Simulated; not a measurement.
# Levels of theory for the phonons of LuTlTeSe (built on the sites of a database entry of LuTlSe2), part 3 of 4

Aim: how much do the phonons of LuTlTeSe (built on the sites of a database entry of LuTlSe2) hang on the functional and the potentials, and what does each cost?

DFT PBEsol, scalar-relativistic, plane waves, PAW (the session's first sound run).

So far, highest optical mode at the zone centre (no LO-TO term) (cm⁻¹): step 5 (phonons at this level, cutoff 420 eV, k-mesh 6×6×6, PBEsol, PAW) 151; step 7 (LDA, PAW, cell volume -3.9 %) 154.

The structure was built from a prototype and need not be the compound's stable phase.

In doubt: the program warns that the response may not be converged on this k-mesh (steps 9, 11), which bears on the force constants and all frequencies.

## 9. Phonons at this level, cutoff 420 eV, k-mesh 6×6×6 (run 3)

Level of this step: DFT PBE, scalar-relativistic, plane waves, PAW.

Phonons at this level's own cell.

Input file input.yaml:

```yaml
crystal:
  lattice:
    - [2.1258247792, 1.2273438132, 8.0131991489]
    - [-2.1258247792, 1.2273438132, 8.0131991489]
    - [0.0, -2.4546927124, 8.0131983699]
  atoms:
    - { symbol: Lu, position: [-0.0056471094, -0.0056471094, -0.0056471094] }
    - { symbol: Tl, position: [0.5016431127, 0.5016431127, 0.5016431127] }
    - { symbol: Te, position: [0.736486911, 0.736486911, 0.736486911] }
    - { symbol: Se, position: [0.2675170857, 0.2675170857, 0.2675170857] }
kpoints:
  mp_grid: { grid: [6, 6, 6] }
hamiltonian:
  xc: pbe
scf:
  occupations: { method: fixed }
output:
  eigenvalues: true
phonons:
  method: dfpt
  dielectric: true
  rigid_motions: translations
```

The run is started by

```
$ dft run input.yaml --threads 8 --pin off --max-ram 14336MiB --backend cpu --events-out ev --progress --plain --runs-dir out
```

Numbers of over 12 decimals in the logs are rounded to 6 here.

Log:

```text
[...]
Crystal: 4 atoms, lattice volume = 125.444 Å³
Basis set: ecut = 420 eV, 2439 PW (Γ), exchange–correlation on 120×120×120 points (8 copies of the dense FFT grid, shifted against one another)
Bands: 42, of which v1, the nominal top of the filled ones, is band 35 counted from 1 (34 counted from 0)
Symmetry: 6 space group operations
k-points: 68 of 216 (irreducible under 2 space group operations, time reversal used)
[...]
optical modes at Γ + LO–TO along q̂ = [1.0000, 0.0000, 0.0000]:
      ω (cm⁻¹)  modes    IR ((D/Å)²/amu)
[...]
optical modes at Γ + LO–TO along q̂ = [0.0000, 1.0000, 0.0000]:
      ω (cm⁻¹)  modes    IR ((D/Å)²/amu)
[...]
optical modes at Γ + LO–TO along q̂ = [0.0000, 0.0000, 1.0000]:
      ω (cm⁻¹)  modes    IR ((D/Å)²/amu)
[...]
92.97      2             5.5482
        118.47      2             8.6238
        133.28      1             0.0384
        167.64      1             4.7936
[key lines of the parts left out:]
SCF converged after 11 iterations
Free energy (F): -38630.211375 eV
Fermi energy:    9.328022 eV
```

Run time: 3 min. Hardware: 8 threads of Arm Neoverse V2, shared host; peak memory 2.2 GiB; 22 min of CPU time.

Without the LO-TO term. Patterns of degenerate modes are one choice out of their space. Modes at Γ, with each element's share of the kinetic energy:

| mode | frequency (cm⁻¹) | symmetry | Lu % | Tl % | Te % | Se % |
| --- | --- | --- | --- | --- | --- | --- |
| 1 | 0.0 | acoustic | 30 | 35 | 22 | 13 |
| 2 | 0.0 | acoustic | 30 | 35 | 22 | 13 |
| 3 | 0.0 | acoustic | 30 | 35 | 22 | 13 |
| 4 | 38.0 | E | 21 | 65 | 8 | 7 |
| 5 | 38.0 | E | 21 | 65 | 8 | 7 |
| 6 | 55.3 | A1 | 7 | 63 | 16 | 15 |
| 7 | 93.0 | E | 29 | 0 | 68 | 2 |
| 8 | 93.0 | E | 29 | 0 | 68 | 2 |
| 9 | 118.5 | E | 20 | 0 | 2 | 78 |
| 10 | 118.5 | E | 20 | 0 | 2 | 78 |
| 11 | 132.7 | A1 | 14 | 0 | 62 | 24 |
| 12 | 144.6 | A1 | 49 | 2 | 1 | 48 |

The highest optical mode at the zone centre (no LO-TO term) is 144.6 cm⁻¹, -6.1 cm⁻¹ against the base run, at a volume +6.9 % from the base. Acoustic zeros apart, the lowest mode solved is real, 38.0 cm⁻¹.

The log warns of the k mesh: “the force constants stand on the 6×6×6 k-mesh, whose period is 10.31 times the interband length at k = (-0.5000, -0.5000, -0.5000), direct gap 1.688 eV, under 14: take them and everything formed from them as unconverged”.

## 10. Relaxation at the next level, cutoff 420 eV, k-mesh 6×6×6 (run 3)

RPBE binds more weakly than PBE, so it marks the soft end of the GGA family. The cell is relaxed at this level first, starting from the base cell; the level goes from PBEsol, PAW to RPBE, PAW.

This step: DFT RPBE, scalar-relativistic, plane waves, PAW.

Input file input.yaml:

```yaml
crystal:
  lattice:
    - [2.0805080054, 1.2011802006, 7.8288302601]
    - [-2.0805080054, 1.2011802006, 7.8288302601]
    - [0.0, -2.4023653703, 7.8288294977]
  atoms:
    - { symbol: Lu, position: [-0.0058030306, -0.0058030306, -0.0058030306] }
    - { symbol: Tl, position: [0.5023751056, 0.5023751056, 0.5023751056] }
    - { symbol: Te, position: [0.7376584165, 0.7376584165, 0.7376584165] }
    - { symbol: Se, position: [0.2657695085, 0.2657695085, 0.2657695085] }
kpoints:
  mp_grid: { grid: [6, 6, 6] }
hamiltonian:
  xc: rpbe
scf:
  occupations: { method: fixed }
output:
  forces: true
  stress: true
  eigenvalues: true
relax:
  adjacent_minimum: "off"
  f_tol: 0.001
  max_steps: 60
  cell: { stress_tol: 0.01 }
```

Log:

```text
[...]
Crystal: 4 atoms, lattice volume = 117.389 Å³
Basis set: ecut = 420 eV, 2271 PW (Γ), FFT grids on a1−a3, a2−a3, a3, exchange–correlation on 60×60×120 points (8 copies of the dense FFT grid, shifted against one another)
Bands: 42, of which v1, the nominal top of the filled ones, is band 35 counted from 1 (34 counted from 0)
Symmetry: 6 space group operations
[...]
cell:  # Å, volume = 132.1785 Å³
    - [2.159173, 1.246598, 8.184555]
    - [-2.159173, 1.246598, 8.184555]
    - [2.4119163337842472e-17, -2.493201, 8.184554]
  atoms:
    - { symbol: Lu, position: [-0.00537205, -0.00537205, -0.00537205] }
    - { symbol: Tl, position: [0.500210, 0.500210, 0.500210] }
    - { symbol: Te, position: [0.735701, 0.735701, 0.735701] }
    - { symbol: Se, position: [0.269462, 0.269462, 0.269462] }
[key lines of the parts left out:]
SCF converged after 11 iterations
Free energy (F): -38672.485781 eV
Fermi energy:    8.617543 eV
P = ⅓ Tr σ = -0.0005 GPa (-0.005 kbar)
```

Elapsed: 30 s, on 8 threads; peak memory 0.69 GiB; 3.6 min of CPU time.

The steps of the relaxation:

| step | energy less that of the first step (eV) | largest force component (eV/Å) | pressure (GPa) | volume (Å³) |
| --- | --- | --- | --- | --- |
| 1 | 0.0000 | 0.1233 | 4.79 | 117.39 |
| 2 | -0.1447 | 0.4897 | -1.10 | 133.25 |
| 3 | -0.1819 | 0.1151 | -0.08 | 132.67 |
| 4 | -0.1863 | 0.0342 | 0.02 | 131.81 |
| 5 | -0.1870 | 0.0244 | -0.01 | 132.02 |
| 6 | -0.1874 | 0.0146 | -0.01 | 132.17 |
| 7 | -0.1875 | 0.0049 | 0.00 | 132.18 |
| 8 | -0.1875 | 0.0004 | 0.00 | 132.18 |
| 9* | -0.1903 | 0.0008 | 0.00 | 132.18 |

Relaxation steps marked * repeat the geometry before them on a plane-wave basis chosen anew for their cell, so energy and pressure can jump there.

Forces are held to the 6 operations that the run works with; a distortion that breaks them can't arise in this run.

| conventional cell, symmetrised | before | after | change |
| --- | --- | --- | --- |
| a (Å) | 4.161 | 4.318 | +3.8 % |
| b (Å) | 4.161 | 4.318 | +3.8 % |
| c (Å) | 23.486 | 24.554 | +4.5 % |
| volume (Å³/atom) | 29.35 | 33.04 | +12.6 % |

The atoms that moved most (Å, as changes of fractional coordinates times the final cell):

| atom | dx | dy | dz | length |
| --- | --- | --- | --- | --- |
| Se4 | 0.000 | 0.000 | 0.091 | 0.091 |
| Tl2 | 0.000 | 0.000 | -0.053 | 0.053 |
| Te3 | 0.000 | 0.000 | -0.048 | 0.048 |
| Lu1 | 0.000 | 0.000 | 0.011 | 0.011 |

The relaxed structure:

```xyz
4
Lattice="2.1592 1.2466 8.1846 -2.1592 1.2466 8.1846 0.0000 -2.4932 8.1846" Properties=species:S:1:pos:R:3 pbc="T T T"
Lu    0.0000    0.0000   -0.1319
Tl    0.0000    0.0000   12.2820
Te    0.0000    0.0000   18.0641
Se    0.0000    0.0000    6.6163
```

The volume is 33.04 Å³/atom, +12.6 % against the base level.

## 11. Phonons at this level, cutoff 420 eV, k-mesh 6×6×6 (run 4)

Phonons at this level's own cell.

Input file input.yaml:

```yaml
crystal:
  lattice:
    - [2.1591734911, 1.2465976647, 8.1845550141]
    - [-2.1591734911, 1.2465976647, 8.1845550141]
    - [0.0, -2.4932005242, 8.1845542229]
  atoms:
    - { symbol: Lu, position: [-0.0053720522, -0.0053720522, -0.0053720522] }
    - { symbol: Tl, position: [0.5002096648, 0.5002096648, 0.5002096648] }
    - { symbol: Te, position: [0.7357007293, 0.7357007293, 0.7357007293] }
    - { symbol: Se, position: [0.269461658, 0.269461658, 0.269461658] }
kpoints:
  mp_grid: { grid: [6, 6, 6] }
hamiltonian:
  xc: rpbe
scf:
  occupations: { method: fixed }
output:
  eigenvalues: true
phonons:
  method: dfpt
  dielectric: true
  rigid_motions: translations
```

Log:

```text
[...]
Crystal: 4 atoms, lattice volume = 132.178 Å³
Basis set: ecut = 420 eV, 2565 PW (Γ), exchange–correlation on 120×120×120 points (8 copies of the dense FFT grid, shifted against one another)
Bands: 42, of which v1, the nominal top of the filled ones, is band 35 counted from 1 (34 counted from 0)
Symmetry: 6 space group operations
k-points: 68 of 216 (irreducible under 2 space group operations, time reversal used)
[...]
optical modes at Γ + LO–TO along q̂ = [1.0000, 0.0000, 0.0000]:
      ω (cm⁻¹)  modes    IR ((D/Å)²/amu)
[...]
optical modes at Γ + LO–TO along q̂ = [0.0000, 1.0000, 0.0000]:
      ω (cm⁻¹)  modes    IR ((D/Å)²/amu)
[...]
optical modes at Γ + LO–TO along q̂ = [0.0000, 0.0000, 1.0000]:
      ω (cm⁻¹)  modes    IR ((D/Å)²/amu)
[...]
87.57      2             5.7344
        112.53      2             8.2748
        128.75      1             0.0645
        163.59      1             4.5346
[key lines of the parts left out:]
SCF converged after 13 iterations
Free energy (F): -38672.485781 eV
Fermi energy:    8.617543 eV
```

Run time: 3.1 min. Hardware: 8 threads; peak memory 2.3 GiB.

The highest optical mode at the zone centre (no LO-TO term) is 141.0 cm⁻¹, -9.8 cm⁻¹ against the base run, at a volume +12.6 % from the base. Acoustic zeros apart, the lowest mode solved is real, 33.0 cm⁻¹.

The log warns of the k mesh: “the force constants stand on the 6×6×6 k-mesh, whose period is 10.59 times the interband length at k = (-0.5000, -0.5000, -0.5000), direct gap 1.874 eV, under 14: take them and everything formed from them as unconverged”.

## 12. Relaxation at the next level, cutoff 500 eV, k-mesh 6×6×6

The meta-GGA r2SCAN uses the kinetic energy density and often gives cells nearer experiment than a GGA. The rVV10 kernel adds long-range dispersion to the meta-GGA, which matters where layers or molecules are weakly bound. The cell is relaxed at this level first, starting from the base cell; the level goes from PBEsol, PAW to r2SCAN+rVV10, PAW, with a cutoff of 500 eV. More than one thing changes, so a shift can't be laid on one alone.

This step: DFT r2SCAN+rVV10, scalar-relativistic, plane waves, PAW.

Input file input.yaml:

```yaml
crystal:
  lattice:
    - [2.0805080054, 1.2011802006, 7.8288302601]
    - [-2.0805080054, 1.2011802006, 7.8288302601]
    - [0.0, -2.4023653703, 7.8288294977]
  atoms:
    - { symbol: Lu, position: [-0.0058030306, -0.0058030306, -0.0058030306] }
    - { symbol: Tl, position: [0.5023751056, 0.5023751056, 0.5023751056] }
    - { symbol: Te, position: [0.7376584165, 0.7376584165, 0.7376584165] }
    - { symbol: Se, position: [0.2657695085, 0.2657695085, 0.2657695085] }
kpoints:
  mp_grid: { grid: [6, 6, 6] }
hamiltonian:
  xc: r2scan
  dispersion: rvv10
scf:
  occupations: { method: fixed }
output:
  forces: true
  stress: true
  eigenvalues: true
relax:
  adjacent_minimum: "off"
  f_tol: 0.001
  max_steps: 60
  cell: { stress_tol: 0.01 }
```

Log:

```text
[...]
Crystal: 4 atoms, lattice volume = 117.389 Å³
Basis set: ecut = 500 eV, 2993 PW (Γ), FFT grids on a1−a3, a2−a3, a3, exchange–correlation on 144×144×288 points (64 copies of the dense FFT grid, shifted against one another)
Bands: 42, of which v1, the nominal top of the filled ones, is band 35 counted from 1 (34 counted from 0)
Symmetry: 6 space group operations
[...]
cell:  # Å, volume = 120.4673 Å³
    - [2.096464, 1.210393, 7.912315]
    - [-2.096464, 1.210393, 7.912315]
    - [5.311609974945187e-18, -2.420790, 7.912314]
  atoms:
    - { symbol: Lu, position: [-0.00570984, -0.00570984, -0.00570984] }
    - { symbol: Tl, position: [0.502294, 0.502294, 0.502294] }
    - { symbol: Te, position: [0.736919, 0.736919, 0.736919] }
    - { symbol: Se, position: [0.266497, 0.266497, 0.266497] }
[key lines of the parts left out:]
SCF converged after 8 iterations
Free energy (F): -38671.220608 eV
Fermi energy:    9.791196 eV
P = ⅓ Tr σ = 0.0025 GPa (0.025 kbar)
```

Run time: 76 s. Hardware: 8 threads; peak memory 1.1 GiB; 9.4 min of CPU time.

Relaxation path:

| step | energy less that of the first step (eV) | largest force component (eV/Å) | pressure (GPa) | volume (Å³) |
| --- | --- | --- | --- | --- |
| 1 | 0.0000 | 0.0260 | 1.16 | 117.39 |
| 2 | -0.0086 | 0.1066 | -0.41 | 121.14 |
| 3 | -0.0105 | 0.0378 | 0.01 | 120.56 |
| 4 | -0.0108 | 0.0061 | 0.02 | 120.40 |
| 5 | -0.0108 | 0.0036 | 0.00 | 120.45 |
| 6 | -0.0108 | 0.0047 | 0.00 | 120.47 |
| 7 | -0.0107 | 0.0335 | -0.02 | 120.50 |
| 8 | -0.0108 | 0.0001 | 0.00 | 120.47 |
| 9* | -0.0112 | 0.0001 | 0.00 | 120.47 |

Relaxation steps marked * repeat the geometry before them on a plane-wave basis chosen anew for their cell, so energy and pressure can jump there. Relaxation step 7 was tried and not accepted.

Forces are held to the 6 operations that the run works with; a distortion that breaks them can't arise in this run.

| conventional cell, symmetrised | before | after | change |
| --- | --- | --- | --- |
| a (Å) | 4.161 | 4.193 | +0.8 % |
| b (Å) | 4.161 | 4.193 | +0.8 % |
| c (Å) | 23.486 | 23.737 | +1.1 % |
| volume (Å³/atom) | 29.35 | 30.12 | +2.6 % |

The atoms that moved most (Å, as changes of fractional coordinates times the final cell):

| atom | dx | dy | dz | length |
| --- | --- | --- | --- | --- |
| Te3 | 0.000 | 0.000 | -0.018 | 0.018 |
| Se4 | 0.000 | 0.000 | 0.017 | 0.017 |

The relaxed structure:

```cif
data_structure
_symmetry_space_group_name_H-M 'P 1'
_symmetry_Int_Tables_number 1
_cell_length_a 8.2744
_cell_length_b 8.2744
_cell_length_c 8.2744
_cell_angle_alpha 29.354
_cell_angle_beta 29.354
_cell_angle_gamma 29.354
_cell_volume 120.47
loop_
_atom_site_label
_atom_site_type_symbol
_atom_site_fract_x
_atom_site_fract_y
_atom_site_fract_z
_atom_site_occupancy
Lu1 Lu 0.99429 0.99429 0.99429 1
Tl2 Tl 0.50229 0.50229 0.50229 1
Te3 Te 0.73692 0.73692 0.73692 1
Se4 Se 0.26650 0.26650 0.26650 1
```

The volume is 30.12 Å³/atom, +2.6 % against the base level.

## 13. Phonons at this level, cutoff 500 eV, k-mesh 6×6×6

Phonons at this level's own cell. They come from finite displacements.

Input file input.yaml:

```yaml
crystal:
  lattice:
    - [2.0964644902, 1.2103926638, 7.9123151384]
    - [-2.0964644902, 1.2103926638, 7.9123151384]
    - [0.0, -2.4207903496, 7.9123143701]
  atoms:
    - { symbol: Lu, position: [-0.0057098357, -0.0057098357, -0.0057098357] }
    - { symbol: Tl, position: [0.5022938205, 0.5022938205, 0.5022938205] }
    - { symbol: Te, position: [0.7369187759, 0.7369187759, 0.7369187759] }
    - { symbol: Se, position: [0.2664972394, 0.2664972394, 0.2664972394] }
kpoints:
  mp_grid: { grid: [6, 6, 6] }
hamiltonian:
  xc: r2scan
  dispersion: rvv10
scf:
  occupations: { method: fixed }
output:
  eigenvalues: true
phonons:
  method: fd
  supercell: [1, 1, 1]
```

Log:

```text
[...]
Crystal: 4 atoms, lattice volume = 120.467 Å³
Basis set: ecut = 500 eV, 3083 PW (Γ), exchange–correlation on 360×360×360 points (125 copies of the dense FFT grid, shifted against one another)
Bands: 42, of which v1, the nominal top of the filled ones, is band 35 counted from 1 (34 counted from 0)
Symmetry: 6 space group operations
k-points: 32 of 216 (time reversal used)
[...]
largest difference from the sums on the solved wave vectors: F 7.04e-1 eV, S 9.63e-4 and C_V 2.58e-4 eV/K
  zero-point energy: 0.064393 eV/cell   skipped modes (ω ≤ 0): 3   left out of the sums: 5.09e-5 of the cell's modes: C_V's classical limit lies that fraction below 3 k_B per atom; for a crystal, a wire or a layer, F and S can be off by more, and a phonons.interpolated_qmesh denser along its periods is the remedy for the sampling
[key lines of the parts left out:]
SCF converged after 2 iterations
Free energy (F): -38671.220608 eV
Fermi energy:    9.791197 eV
```

It took 4.1 min on 8 threads; peak memory 3.8 GiB.

Without the LO-TO term. Patterns of degenerate modes are one choice out of their space. Modes at Γ, with each element's share of the kinetic energy:

| mode | frequency (cm⁻¹) | symmetry | Lu % | Tl % | Te % | Se % |
| --- | --- | --- | --- | --- | --- | --- |
| 1 | 0.0 | acoustic | 30 | 35 | 22 | 13 |
| 2 | 0.0 | acoustic | 30 | 35 | 22 | 13 |
| 3 | 0.0 | acoustic | 30 | 35 | 22 | 13 |
| 4 | 43.1 | E | 21 | 65 | 8 | 6 |
| 5 | 43.1 | E | 21 | 65 | 8 | 6 |
| 6 | 64.6 | A1 | 7 | 63 | 16 | 14 |
| 7 | 102.2 | E | 27 | 0 | 69 | 4 |
| 8 | 102.2 | E | 27 | 0 | 69 | 4 |
| 9 | 129.5 | E | 22 | 0 | 1 | 77 |
| 10 | 129.5 | E | 22 | 0 | 1 | 77 |
| 11 | 142.4 | A1 | 17 | 0 | 62 | 22 |
| 12 | 154.6 | A1 | 46 | 2 | 0 | 51 |

The highest optical mode at the zone centre (no LO-TO term) is 154.6 cm⁻¹, +3.9 cm⁻¹ against the base run, at a volume +2.6 % from the base. Acoustic zeros apart, the lowest mode solved is real, 43.1 cm⁻¹.

## 14. Relaxation at the next level, cutoff 420 eV, k-mesh 6×6×6 (run 4)

revPBE binds more weakly than PBE, so it marks the soft end of the GGA family. The cell is relaxed at this level first, starting from the base cell; the level goes from PBEsol, PAW to revPBE, PAW.

This step: DFT revPBE, scalar-relativistic, plane waves, PAW.

Input file input.yaml:

```yaml
crystal:
  lattice:
    - [2.0805080054, 1.2011802006, 7.8288302601]
    - [-2.0805080054, 1.2011802006, 7.8288302601]
    - [0.0, -2.4023653703, 7.8288294977]
  atoms:
    - { symbol: Lu, position: [-0.0058030306, -0.0058030306, -0.0058030306] }
    - { symbol: Tl, position: [0.5023751056, 0.5023751056, 0.5023751056] }
    - { symbol: Te, position: [0.7376584165, 0.7376584165, 0.7376584165] }
    - { symbol: Se, position: [0.2657695085, 0.2657695085, 0.2657695085] }
kpoints:
  mp_grid: { grid: [6, 6, 6] }
hamiltonian:
  xc: revpbe
scf:
  occupations: { method: fixed }
output:
  forces: true
  stress: true
  eigenvalues: true
relax:
  adjacent_minimum: "off"
  f_tol: 0.001
  max_steps: 60
  cell: { stress_tol: 0.01 }
```

Log:

```text
[...]
Crystal: 4 atoms, lattice volume = 117.389 Å³
Basis set: ecut = 420 eV, 2271 PW (Γ), FFT grids on a1−a3, a2−a3, a3, exchange–correlation on 60×60×120 points (8 copies of the dense FFT grid, shifted against one another)
Bands: 42, of which v1, the nominal top of the filled ones, is band 35 counted from 1 (34 counted from 0)
Symmetry: 6 space group operations
[...]
cell:  # Å, volume = 130.2539 Å³
    - [2.149985, 1.241293, 8.134470]
    - [-2.149985, 1.241293, 8.134470]
    - [2.0986040889101425e-17, -2.482590, 8.134469]
  atoms:
    - { symbol: Lu, position: [-0.00546115, -0.00546115, -0.00546115] }
    - { symbol: Tl, position: [0.500694, 0.500694, 0.500694] }
    - { symbol: Te, position: [0.735895, 0.735895, 0.735895] }
    - { symbol: Se, position: [0.268872, 0.268872, 0.268872] }
[key lines of the parts left out:]
SCF converged after 6 iterations
Free energy (F): -38660.311843 eV
Fermi energy:    8.812475 eV
P = ⅓ Tr σ = 0.0015 GPa (0.015 kbar)
```

Wall time 36 s (8 threads); peak memory 0.69 GiB.

The volume is 32.56 Å³/atom, +11.0 % against the base level.

(Part 3 of 4 ends here.)

[Logs are printed without paths, hosts, clocks, repeated set-up lines and the standing remarks that a program may print on its own settings, such as how far it seeks lower states.]

[Hosts, paths, dates, database ids (printed as entryN), source tags and the programs' standing remarks are cut or masked in the printed files.]
